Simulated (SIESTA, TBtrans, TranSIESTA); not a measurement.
# Green-function transport: 3 W atoms in a Li chain (relaxed at zero bias, lead layers held), part 5 of 6

Aim: the current through 3 W atoms in a Li chain (relaxed at zero bias, lead layers held) as the bias grows, with the potential solved under bias. The current runs along the third cell vector; the first and last atoms are layers of the leads.

SIESTA 5.4.2, TranSIESTA 5.4.2 and TBtrans 5.4.2; PBE, numerical atomic orbitals (DZP), PseudoDojo norm-conserving files converted to PSML; Green functions with half-infinite leads (the session's first sound run).

So far, conductance (G₀): step 5 (transmission at zero bias, case first run) 0.149. Also open channels of the lead: step 5 0.999.

### 8. Self-consistent junction under bias, case first run, bias 0.2 V

This step: PBE, numerical atomic orbitals (DZP), PseudoDojo norm-conserving files converted to PSML; open system by non-equilibrium Green functions (TranSIESTA 5.4.2).

The bias moves on to 0.2 V from the last converged density.

Contents of DEV.fdf:

```
SystemLabel DEV
NumberOfAtoms 13
NumberOfSpecies 2
%block ChemicalSpeciesLabel
  1 3 Li
  2 74 W
%endblock ChemicalSpeciesLabel
LatticeConstant 1.0 Ang
%block LatticeVectors
  9.000000 0.000000 0.000000
  0.000000 9.000000 0.000000
  0.000000 0.000000 36.001600
%endblock LatticeVectors
AtomicCoordinatesFormat Ang
%block AtomicCoordinatesAndAtomicSpecies
  4.500000 4.500000 1.475000 1
  4.500000 4.500000 4.425000 1
  4.500000 4.500000 7.375000 1
  4.500000 4.500000 10.236788 1
  4.500000 4.500000 13.101468 1
  4.500000 4.500000 15.798036 2
  4.500000 4.500000 18.000778 2
  4.500000 4.500000 20.203522 2
  4.500000 4.500000 22.900096 1
  4.500000 4.500000 25.764780 1
  4.500000 4.500000 28.626600 1
  4.500000 4.500000 31.576600 1
  4.500000 4.500000 34.526600 1
%endblock AtomicCoordinatesAndAtomicSpecies
XC.Functional GGA
XC.Authors PBE
PAO.BasisSize DZP
PAO.EnergyShift 0.01 Ry
PAO.SplitNorm 0.15
Mesh.Cutoff 300 Ry
ElectronicTemperature 300 K
Spin non-polarized
MaxSCFIterations 120
SCF.MustConverge true
SCF.DM.Tolerance 0.002
SCF.H.Tolerance 0.03 eV
TS.SCF.DM.Tolerance 0.0001
TS.SCF.H.Tolerance 3.675e-04 Ry
SCF.Mixer.Method Pulay
SCF.Mixer.Weight 0.1
SCF.Mixer.History 4
WriteMullikenPop 1
PAO.Polarization.NonPerturbative true
%block kgrid.MonkhorstPack
  1 0 0 0.0
  0 1 0 0.0
  0 0 5 0.0
%endblock kgrid.MonkhorstPack
%block TS.Elecs
  Left
  Right
%endblock TS.Elecs
%block TS.Elec.Left
  HS ELEC.TSHS
  DM-init bulk
  chemical-potential Left
  semi-inf-direction -A3
  electrode-position 1
  bulk true
  Eta 0.0001 eV
  Out-of-core true
  tbt.Out-of-core false
%endblock TS.Elec.Left
%block TS.Elec.Right
  HS ELEC.TSHS
  DM-init bulk
  chemical-potential Right
  semi-inf-direction +A3
  electrode-position end -1
  bulk true
  Eta 0.0001 eV
  Out-of-core true
  tbt.Out-of-core false
%endblock TS.Elec.Right
%block TS.ChemPots
  Left
  Right
%endblock TS.ChemPots
%block TS.ChemPot.Left
  mu V/2
  contour.eq
    begin
      C-Left
      T-Left
    end
%endblock TS.ChemPot.Left
%block TS.Contour.C-Left
  part circle
  from -100.0 eV + V/2 to -10 kT + V/2
  points 40
  method g-legendre
%endblock TS.Contour.C-Left
%block TS.Contour.T-Left
  part tail
  from prev to inf
  points 10
  method g-fermi
%endblock TS.Contour.T-Left
%block TS.ChemPot.Right
  mu -V/2
  contour.eq
    begin
      C-Right
      T-Right
    end
%endblock TS.ChemPot.Right
%block TS.Contour.C-Right
  part circle
  from -100.0 eV - V/2 to -10 kT - V/2
  points 40
  method g-legendre
%endblock TS.Contour.C-Right
%block TS.Contour.T-Right
  part tail
  from prev to inf
  points 10
  method g-fermi
%endblock TS.Contour.T-Right
TS.Elecs.Neglect.Principal true
TS.Contours.Eq.Pole 2.5 eV
%block TS.Contours.nEq
  neq
%endblock TS.Contours.nEq
%block TS.Contour.nEq.neq
  part line
  from -|V|/2 - 5 kT to |V|/2 + 5 kT
  delta 0.02 eV
  method mid-rule
%endblock TS.Contour.nEq.neq
SaveElectrostaticPotential true
DM.UseSaveDM true
SolutionMethod transiesta
TS.Voltage 0.2 eV
TS.SCF.dQ.Converge false
TS.Contours.nEq.Eta 0.005 eV
```

The run is started by

```
OMP_NUM_THREADS=1 mpirun -n 4 siesta DEV.fdf > main.scf0.2.out
```

What it wrote:

```text
[set-up: chosen lines alone; mixer, timer, moment and ruler lines and repeats of a warning are left out throughout]
                           *  WELCOME TO SIESTA  *
reinit: Reading from file DEV.fdf
reinit: System Label: DEV
Semicore shell(s) with  2 electrons included in the valence for Li
Semicore shell(s) with  8 electrons included in the valence for W
# WARNING: This information might be incomplete!
siesta: System type = bulk
initatomlists: Number of atoms, orbitals, and projectors:     13   117   176
redata: Spin configuration                          = none
redata: Mesh Cutoff                                 =   300.0000 Ry
redata: Max. number of SCF Iter                     =      120
Total number of electrons:    72.000000
siesta: k-grid: Number of k-points = 3
ts: Voltage                                         =    0.2000 Volts
ts: Electronic temperature                          =  300.000000 K
ts: Solution method                                 =    BTD
ts:           >> Electrodes <<
ts: >> Left
ts:   Semi-infinite direction for electrode         = negative wrt. E3
ts:   Chemical shift                                =    0.100000 eV
ts:   Electronic temperature                        =  300.000000 K
ts:   Bulk H, S in electrode region                 =    T
ts: >> Right
ts:   Semi-infinite direction for electrode         = positive wrt. E3
ts:   Chemical shift                                =   -0.100000 eV
ts:   Electronic temperature                        =  300.000000 K
ts:   Bulk H, S in electrode region                 =    T
ts:            >> Residual contour <<
ts:    Number of poles                              =   16
ts:    Number of poles                              =   16
ts:          >> Equilibrium contour <<
ts:         >> non-Equilibrium contour <<
 Left principal cell is perfect!
 Right principal cell is perfect!
Attempting to read DM, EDM from TSDE file... Succeeded...
                     *  WELCOME TO TRANSIESTA  *
InitMesh: MESH = 96 x 96 x 384 = 3538944
InitMesh: Mesh cutoff (required, used) =   300.000   314.428 Ry
[...]
transiesta: Charge distribution, target =     72.00000
Total charge                  [Q]  :     72.02801
Device                        [D]  :     53.54114
Left                          [E1] :     8.48522
Left                 / device [C1] :     0.49945
Right                         [E2] :     8.48522
Right                / device [C2] :     0.50219
Other                         [O]  :      0.51478
Excess charge                [dQ]  :  2.80132E-02
ts-q:         D        E1        C1        E2        C2         dQ
ts-q:    53.834     8.485     0.505     8.485     0.505  0.329E+00
[...]
iscf     Eharris(eV)        E_KS(eV)     FreeEng(eV)     dDmax    Ef(eV) dHmax(eV)
ts-scf:    1    -8201.071177    -8201.080689    -8201.080689  0.086320 -3.425717  4.073741
ts-q:    52.263     8.485     0.491     8.485     0.523 -0.124E+01
ts-scf:    2    -8173.819935    -8192.870368    -8192.870368  0.297135 -3.425717 12.724502
[... further lines left out ...]
ts-scf:  118    -8200.741991    -8200.592764    -8200.592764  0.030584 -3.425717  0.637502
ts-q:    53.658     8.485     0.497     8.485     0.506  0.147E+00
ts-scf:  119    -8200.900085    -8200.768793    -8200.768793  0.041971 -3.425717  1.498309
ts-q:    53.601     8.485     0.497     8.485     0.506  0.900E-01
ts-scf:  120    -8200.481183    -8200.626040    -8200.626040  0.035345 -3.425717  0.764679
SCF_NOT_CONV: SCF did not converge in maximum number of steps (required).
[...]
Stopping Program from Node:    0
```

Elapsed: 1.7 min, on 4 MPI ranks of Arm Neoverse V2, shared host; peak memory 1.2 GiB.

No converged result was reached; the numbers in the log don't describe the system.

Under bias the cycle did not settle; smaller steps in voltage or gentler mixing are the usual cure. The sweep ends here.

### 9. Self-consistent junction under bias, case bias reversed, bias -0.1 V

The bias is reversed, starting again from a zero-bias density: -0.1 V.

Edit DEV.fdf of step 8 so:

```diff
@@ -137,3 +137,3 @@
 SolutionMethod transiesta
-TS.Voltage 0.2 eV
+TS.Voltage -0.1 eV
 TS.SCF.dQ.Converge false
```

The run is started by

```
OMP_NUM_THREADS=1 mpirun -n 4 siesta DEV.fdf > reverse.scf-0.1.out
```

What it wrote:

```text
[...]
initatomlists: Number of atoms, orbitals, and projectors:     13   117   176
siesta: k-grid: Number of k-points = 3
ts: Voltage                                         =   -0.1000 Volts
Attempting to read DM, EDM from TSDE file... Succeeded...
InitMesh: MESH = 96 x 96 x 384 = 3538944
[...]
iscf     Eharris(eV)        E_KS(eV)     FreeEng(eV)     dDmax    Ef(eV) dHmax(eV)
[...]
ts-scf:   67    -8200.464121    -8200.462732    -8200.462732  0.001386 -3.425717  0.030145
ts-q:    53.541     8.485     0.502     8.485     0.499  0.281E-01
[...]
ts-q:    53.541     8.485     0.502     8.485     0.499  0.279E-01
ts-scf:   70    -8200.456729    -8200.457077    -8200.457077  0.000088 -3.425717  0.001792
[...]
SCF Convergence by DM+H criterion
max |DM_out - DM_in|         :     0.0000881303
max |H_out - H_in|      (eV) :     0.0017919187
     Q(TS) - Q(dev)          :     0.0278817660
SCF cycle converged after 70 iterations
Total charge                  [Q]  :     72.02788
Excess charge                [dQ]  :  2.78818E-02
siesta:         Total =   -8115.927350
siesta:         Fermi =      -3.425717
dhscf: Vacuum level (max, mean) =    0.091243   -0.035326 eV
Job completed
```

Run time: 63 s. Hardware: 4 MPI ranks; peak memory 1.2 GiB.

Electrostatic, mean over the points within 1.5 Å of the atoms' projections. The potential energy less that at 0 V, bias -0.1 V by z:

z (Å), potential energy less that at 0 V, bias -0.1 V (eV) and a bar from the least value:
```
        0    -0.0500 #######
        1    -0.0501 #######
        2    -0.0504 #######
        3    -0.0508 #######
        4    -0.0518 ######
        5    -0.0539 ######
        6    -0.0586 #####
        7    -0.0624 #####
        8    -0.0584 #####
        9    -0.0425 ########
       10    -0.0195 ############
       11    -0.0200 ############
       12    -0.0460 #######
       13    -0.0842 #
       14    -0.0899 
       15     0.0098 #################
       16     0.0269 ####################
       17    -0.0057 ##############
       18     0.0137 ##################
       19     0.0190 ###################
       20     0.0053 ################
       21     0.0072 #################
       22     0.0867 ##############################
       23     0.0694 ###########################
       24     0.0353 #####################
       25     0.0201 ###################
       26     0.0275 ####################
       27     0.0474 #######################
       28     0.0566 #########################
       29     0.0571 #########################
       30     0.0544 #########################
       31     0.0518 ########################
       32     0.0508 ########################
       33     0.0504 ########################
       34     0.0503 ########################
       35     0.0503 ########################
```

The open region is not held to a fixed charge; it ends 0.028 electron over neutrality, which is small. Over a third of the bias falls in the electrode layers or within 2 Å of them; a longer scattering region was not tried.

### 10. Transmission and current under bias, case bias reversed, bias -0.1 V

This step: PBE, numerical atomic orbitals (DZP), PseudoDojo norm-conserving files converted to PSML; open system by non-equilibrium Green functions (TBtrans 5.4.2).

Contents of TBT.fdf:

```
TS.Voltage -0.1 eV
%block TBT.k
  1 0 0 0.0
  0 1 0 0.0
  0 0 1 0.0
%endblock TBT.k
%block TBT.Contour.line
  from -2.0125 eV to 2.0125 eV
  delta 0.025 eV
  method mid-rule
%endblock TBT.Contour.line
TBT.T.Bulk true
TBT.DOS.Gf true
TBT.T.Eig 3
TBT.Elecs.Eta 0.0001 eV
TBT.DOS.A true
TBT.Current.Orb true
%include DEV.fdf
```

The run is started by

```
OMP_NUM_THREADS=1 mpirun -n 4 tbtrans TBT.fdf > reverse.tbt-0.1.out
```

What it wrote:

```text
[set-up: chosen lines alone; mixer, timer, moment and ruler lines and repeats of a warning are left out throughout]
                           *  WELCOME TO TBtrans  *
reinit: Reading from file TBT.fdf
reinit: System Label: DEV
tbt: Number of transport k-points = 1
tbt: Electronic temperature (reference)             =  300.0000 K
tbt: Voltage                                        =   -0.1000 Volts
tbt:           >> Electrodes <<
tbt: >> Left
tbt:   Chemical shift                               =   -0.050000 eV
tbt:   Electronic temperature                       =  300.000000 K
[...]
tbt:   Electronic temperature                       =  300.000000 K
tbt:   Electrode self-energy imaginary Eta          =  0.1000E-03 eV
ts:              >> TBtrans contour <<
 Left principal cell is perfect!
 Right principal cell is perfect!
Region (7): [A]-device
  [ 4 -- 10 ]
  [ 1 -- 3 ]
  [ 4 -- 5 ]
  [ 11 -- 13 ]
  [ 9 -- 10 ]
Region (2): [TRI] device region
tbt: [memory] sum of electrode and sparse: 396.668 kB
tbt: Estimated file size of DEV.TBT.nc: 3.815 MB
[...]
Currents (ensure entire Fermi function window):
Left -> Right, V [V] / I [A]: -.100000     V / -.743452E-06 A
Left -> Right, V [V] / P [W]: -.100000     V / -.303061E-07 W
```

Elapsed: 0.68 s, on 4 MPI ranks; peak memory 0.2 GiB.

This step gave:

| Property | Result |
| --- | --- |
| transmission at the Fermi level | 0.1266 |
| current | -1.49e-6 A, both spins |

One spin; bias -0.1 V; set to 0 where a lead has no channel. The transmission by energy, zero at the mean Fermi level:

energy (eV), transmission and a bar:
```
   -2.000       0.00 
   -1.900       0.00 
   -1.800       0.00 
   -1.700       0.00 
   -1.600       0.00 
   -1.500       0.00 
   -1.400       0.00 
   -1.300       0.00 
   -1.200       0.00 
   -1.100       0.00 
   -1.000       0.00 
   -0.900       0.00 
   -0.800       0.00 
   -0.700       0.00 
   -0.600       0.07 #
   -0.500       0.14 ##
   -0.400       0.23 ###
   -0.300       0.32 #####
   -0.200       0.39 ######
   -0.150       0.40 ######
   -0.100       0.38 ######
    0.000       0.13 ##
    0.100       0.49 #######
    0.200       0.91 ##############
    0.250       0.92 ##############
    0.300       0.91 ##############
    0.400       0.84 #############
    0.500       0.71 ###########
    0.600       0.55 ########
    0.700       0.40 ######
    0.800       0.29 ####
    0.900       0.20 ###
    1.000       0.14 ##
    1.100       0.10 ##
    1.200       0.07 #
    1.300       0.04 #
    1.400       0.02 
    1.500       0.00 
    1.600       1.84 ############################
    1.650       2.00 ##############################
    1.700       1.95 #############################
    1.800       1.61 ########################
    1.900       1.19 ##################
    2.000       0.81 ############
```

The current is -1.49 μA for both spins, so I/V is 0.192 G0. TBtrans prints one spin, half of that.

### 11. The open system under bias

This step: PBE, numerical atomic orbitals (DZP), PseudoDojo norm-conserving files converted to PSML; open system by non-equilibrium Green functions (TranSIESTA 5.4.2).

The bias moves on to -0.2 V from the last converged density.

Edit DEV.fdf of step 9 so:

```diff
@@ -137,3 +137,3 @@
 SolutionMethod transiesta
-TS.Voltage -0.1 eV
+TS.Voltage -0.2 eV
 TS.SCF.dQ.Converge false
```

The run is started by

```
OMP_NUM_THREADS=1 mpirun -n 4 siesta DEV.fdf > reverse.scf-0.2.out
```

What it wrote:

```text
[set-up: chosen lines alone; mixer, timer, moment and ruler lines and repeats of a warning are left out throughout]
                           *  WELCOME TO SIESTA  *
reinit: Reading from file DEV.fdf
reinit: System Label: DEV
Semicore shell(s) with  2 electrons included in the valence for Li
Semicore shell(s) with  8 electrons included in the valence for W
# WARNING: This information might be incomplete!
siesta: System type = bulk
initatomlists: Number of atoms, orbitals, and projectors:     13   117   176
redata: Spin configuration                          = none
redata: Mesh Cutoff                                 =   300.0000 Ry
redata: Max. number of SCF Iter                     =      120
Total number of electrons:    72.000000
siesta: k-grid: Number of k-points = 3
ts: Voltage                                         =   -0.2000 Volts
ts: Electronic temperature                          =  300.000000 K
ts: Solution method                                 =    BTD
ts:           >> Electrodes <<
ts: >> Left
ts:   Semi-infinite direction for electrode         = negative wrt. E3
ts:   Chemical shift                                =   -0.100000 eV
ts:   Electronic temperature                        =  300.000000 K
ts:   Bulk H, S in electrode region                 =    T
ts: >> Right
ts:   Semi-infinite direction for electrode         = positive wrt. E3
ts:   Chemical shift                                =    0.100000 eV
ts:   Electronic temperature                        =  300.000000 K
ts:   Bulk H, S in electrode region                 =    T
ts:            >> Residual contour <<
ts:    Number of poles                              =   16
ts:    Number of poles                              =   16
ts:          >> Equilibrium contour <<
ts:         >> non-Equilibrium contour <<
 Left principal cell is perfect!
 Right principal cell is perfect!
Attempting to read DM, EDM from TSDE file... Succeeded...
                     *  WELCOME TO TRANSIESTA  *
InitMesh: MESH = 96 x 96 x 384 = 3538944
InitMesh: Mesh cutoff (required, used) =   300.000   314.428 Ry
[...]
transiesta: Charge distribution, target =     72.00000
Total charge                  [Q]  :     72.02799
Device                        [D]  :     53.54117
Left                          [E1] :     8.48522
Left                 / device [C1] :     0.50225
Right                         [E2] :     8.48522
Right                / device [C2] :     0.49935
Other                         [O]  :      0.51478
Excess charge                [dQ]  :  2.79859E-02
ts-q:         D        E1        C1        E2        C2         dQ
ts-q:    53.842     8.485     0.506     8.485     0.504  0.336E+00
[...]
iscf     Eharris(eV)        E_KS(eV)     FreeEng(eV)     dDmax    Ef(eV) dHmax(eV)
ts-scf:    1    -8201.012550    -8201.072485    -8201.072485  0.100536 -3.425717  4.258615
ts-q:    52.156     8.485     0.523     8.485     0.492 -0.134E+01
ts-scf:    2    -8169.838058    -8191.819822    -8191.819822  0.291079 -3.425717 14.047634
[... further lines left out ...]
ts-scf:  118    -8200.198832    -8200.377146    -8200.377146  0.031471 -3.425717  0.262971
ts-q:    53.518     8.485     0.507     8.485     0.497  0.692E-02
ts-scf:  119    -8200.355355    -8200.366367    -8200.366367  0.002354 -3.425717  0.290226
ts-q:    53.519     8.485     0.507     8.485     0.497  0.771E-02
ts-scf:  120    -8200.372229    -8200.369274    -8200.369274  0.001117 -3.425717  0.280430
SCF_NOT_CONV: SCF did not converge in maximum number of steps (required).
[...]
Stopping Program from Node:    0
```

Wall time 1.7 min (4 MPI ranks); peak memory 1.2 GiB.

The run stopped without converging, so none of its numbers is a property of the system.

Under bias the cycle did not settle; smaller steps in voltage or gentler mixing are the usual cure. The sweep ends here.

### 12. Self-consistent junction, 0 V: split = 0.3

Changed here: split 0.3. The split norm shapes the second zeta. The electrode was run again at this level first.

Edit DEV.fdf of step 11 so:

```diff
@@ -33,3 +33,3 @@
 PAO.EnergyShift 0.01 Ry
-PAO.SplitNorm 0.15
+PAO.SplitNorm 0.3
 Mesh.Cutoff 300 Ry
@@ -37,3 +37,3 @@
 Spin non-polarized
-MaxSCFIterations 120
+MaxSCFIterations 200
 SCF.MustConverge true
@@ -42,6 +42,6 @@
 TS.SCF.DM.Tolerance 0.0001
-TS.SCF.H.Tolerance 3.675e-04 Ry
+TS.SCF.H.Tolerance 2.205e-04 Ry
 SCF.Mixer.Method Pulay
 SCF.Mixer.Weight 0.1
-SCF.Mixer.History 4
+SCF.Mixer.History 10
 WriteMullikenPop 1
@@ -137,3 +137,3 @@
 SolutionMethod transiesta
-TS.Voltage -0.2 eV
+TS.Voltage 0 eV
 TS.SCF.dQ.Converge false
```

The run is started by

```
OMP_NUM_THREADS=1 mpirun -n 4 siesta DEV.fdf > main.v0.scf0.out
```

What it wrote:

```text
[...]
initatomlists: Number of atoms, orbitals, and projectors:     13   117   176
siesta: k-grid: Number of k-points = 3
ts: Voltage                                         =    0.0000 Volts
Attempting to read DM, EDM from TSDE file... Failed...
Attempting to read DM from file... Failed...
InitMesh: MESH = 96 x 96 x 384 = 3538944
[...]
iscf     Eharris(eV)        E_KS(eV)     FreeEng(eV)     dDmax    Ef(eV) dHmax(eV)
[...]
ts-scf:   11    -8200.552576    -8200.554546    -8200.554546  0.000148 -3.449487  0.021240
[...]
ts-q:    53.534     8.478     0.508     8.478     0.508  0.276E-01
ts-scf:   14    -8200.548726    -8200.548827    -8200.548827  0.000008 -3.449487  0.000059
[...]
SCF Convergence by DM+H criterion
max |DM_out - DM_in|         :     0.0000080828
max |H_out - H_in|      (eV) :     0.0000594440
     Q(TS) - Q(dev)          :     0.0276330288
SCF cycle converged after 14 iterations
Total charge                  [Q]  :     72.02763
Excess charge                [dQ]  :  2.76330E-02
siesta:         Total =   -8116.084629
siesta:         Fermi =      -3.449487
dhscf: Vacuum level (max, mean) =    0.026170   -0.054953 eV
Job completed
```

It took 31 s on 4 MPI ranks; peak memory 1.2 GiB.

This step gave:

- excess charge of the open region: 0.0276 e

The open region is not held to a fixed charge; it ends 0.028 electron over neutrality, which is small.

(Continued in part 6 of 6.)

[Logs are printed without paths, hosts, clocks, repeated set-up lines and the standing remarks that a program may print on its own settings, such as how far it seeks lower states.]

[Hosts, paths, dates, database ids (printed as entryN), source tags and the programs' standing remarks are cut or masked in the printed files.]

[The hand estimate by Mott's formula is printed only where it lies within 25 % of the full integral.]
